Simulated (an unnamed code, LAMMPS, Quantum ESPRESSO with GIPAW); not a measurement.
# From 31P NMR to local structure in P2Si6CaO18

The model is a phosphosilicate glass of 27 atoms, P2Si6CaO18, relaxed by DFT. Its 31P parameters were calculated by GIPAW (PBE, shifts against 85 % H3PO4).

Simulated spectrum: 31P MAS at 20 kHz, 20 T (345.0 MHz), lines broadened by 4 ppm; rigid lattice, with dipolar and J couplings left out.

δ (ppm), intensity and a bar:
```
      114       0.00 
      104       0.00 
       95       0.00 
       85       0.01 
       75       0.00 
       65       0.00 
       55       0.00 
       45       0.00 
       35       0.00 
       29       0.23 #######
       25       0.04 #
       16       0.00 
        6       0.00 
       -4       0.00 
      -14       0.00 
      -24       0.02 #
      -29       0.58 #################
      -34       0.04 #
      -44       0.03 #
      -50       1.00 ##############################
      -54       0.15 ####
      -63       0.01 
      -73       0.00 
      -83       0.01 
      -87       0.13 ####
      -93       0.00 
     -103       0.00 
     -113       0.00 
     -123       0.00 
     -133       0.00 
     -143       0.02 #
     -145       0.06 ##
     -152       0.00 
     -162       0.00 
     -172       0.00 
     -182       0.00 
     -192       0.00 
     -202       0.01 
     -212       0.00 
     -222       0.00 
     -231       0.00
```

Well-separated maxima, weaker and overlapping ones left out (ppm: height): 29: 0.23, -29: 0.58, -50: 1.00, -87: 0.13, -145: 0.06. Spinning sidebands lie 58 ppm apart.

| line | δ_iso (ppm) | span on the shift scale (ppm) |
| --- | --- | --- |
| 1 | -29.2 | 175.3 |
| 2 | -50.0 | 22.3 |

Which structural unit stands behind each line?

In the model: Q3: line 1; Q4: line 2. The classes stand apart in shift.

| atom | surroundings | further | mean bond (Å) | bridge angle (°) | δ_iso (ppm) |
| --- | --- | --- | --- | --- | --- |
| P1 | Q3 | next 3 Si | 1.558 | 133 | -29.2 |
| P2 | Q4 | next 4 Si | 1.534 | 152 | -50.0 |

The mean 31P shift falls with the number of bridging anions, by 21 ppm per bridge from Q3 to Q4, the order on which Qn assignments rest, though with so few atoms angles weigh in as well. A cell this small, quenched at 20 K/ps, samples local units but gives no reliable shares of them. The k mesh (2×2×2, shifted) is coarse and was not converged for this cell. The reference line of 31P has a scatter of 0.93 ppm.

Measured cost of this study's runs, whether or not they are used above (PBE, CaSi6P2O18, 27 atoms, k-mesh 2×2×2, cutoff 50 Ry), all on 4 MPI ranks of Arm Neoverse V1, shared host:

| program | run | wall time |
| --- | --- | --- |
| Quantum ESPRESSO | SCF | 3.4 min |
| Quantum ESPRESSO's gipaw.x | NMR shieldings | 29 min |

Each time is that of one step. Some steps read the files of earlier runs, which need not all be listed here.

[Logs are printed without paths, hosts, clocks, repeated set-up lines and the standing remarks that a program may print on its own settings, such as how far it seeks lower states.]

[Hosts, paths, dates, database ids (printed as entryN), source tags and the programs' standing remarks are cut or masked in the printed files.]

[Where a shifted k mesh is named, it is that of the shielding runs; field gradients and relaxations by the unnamed code can have run on the unshifted mesh.]

[This study's Quantum ESPRESSO runs used a patched development version (8.0dev).]
